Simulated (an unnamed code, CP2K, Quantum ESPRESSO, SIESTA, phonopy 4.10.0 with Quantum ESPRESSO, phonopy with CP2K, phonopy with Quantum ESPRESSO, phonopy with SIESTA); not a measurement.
## InGe (Pm-3m): zone-centre modes from displaced atoms: force constants by phonopy, Quantum ESPRESSO PBE (own cell)

phonopy 4.10.0 with Quantum ESPRESSO 7.5; DFT PBE, scalar-relativistic, plane waves, PseudoDojo norm-conserving pseudopotentials.

The structure was built from a prototype and need not be the compound's stable phase.

It takes space group Pm-3m (No. 221, cubic). Conventional cell: a = 3.591 Å, b = 3.591 Å, c = 3.591 Å, α = 90.00°, β = 90.00°, γ = 90.00°. Nearest to Ge lie 8 In at 3.11 Å. Nearest to In lie 8 Ge at 3.11 Å. Farther neighbours are not listed.

Worked out from the results:

```yaml
highest_optical_zone_centre_mode_no_lo_to_term: 92.19 cm⁻¹
lowest_optical_zone_centre_mode: 92.19 cm⁻¹
```

No LO-TO term; unit eigenvectors of the mass-weighted matrix. The modes at Γ (shares of kinetic energy by element, %):

| mode | frequency (cm⁻¹) | symmetry | Ge % | In % |
| --- | --- | --- | --- | --- |
| 1 | 0.0 | T1u | 39 | 61 |
| 2 | 0.0 | T1u | 39 | 61 |
| 3 | 0.0 | T1u | 39 | 61 |
| 4 | 92.2 | T1u | 61 | 39 |
| 5 | 92.2 | T1u | 61 | 39 |
| 6 | 92.2 | T1u | 61 | 39 |

Displacements in mode 6 (92.2 cm⁻¹), the largest set to 1:
```
Ge1  0.00  0.00  1.00
In2  0.00  0.00 -0.63
```

The lowest optical mode at Γ lies at 92 cm⁻¹.

Q: Write an input that reproduces this.

The system, level and task follow from the heading and the kind of results. Meshes, cutoffs and thresholds can't be read from the results; these are the ones that the run used.

The input, phonons.py:

```python
import numpy as np
import phonopy

ph = phonopy.load('phonopy_disp.yaml', produce_fc=False, is_nac=False)
f = np.load('forces.npy')
ph.forces = f - f.mean(axis=1, keepdims=True)
ph.produce_force_constants()
ph.symmetrize_force_constants()
ph.run_qpoints([[0, 0, 0]])
print('THz', np.round(ph.qpoints.frequencies[0], 3))
ph.set_irreps([0, 0, 0], degeneracy_tolerance=0.05)
ph.show_irreps()
```

Started as:

```console
> python phonons.py
```

The run (Quantum ESPRESSO, forces on displaced supercells, PBE, InGe, 2 atoms, k-mesh 12×12×12, supercell 1×1×1) took 73 s on 4 threads of Arm Neoverse V1, shared host.

[Host names and launcher messages were left out of these logs when they were recorded.]

[Logs are printed without paths, hosts, clocks, repeated set-up lines and the standing remarks that a program may print on its own settings, such as how far it seeks lower states.]

[Hosts, paths, dates, database ids (printed as entryN), source tags and the programs' standing remarks are cut or masked in the printed files.]
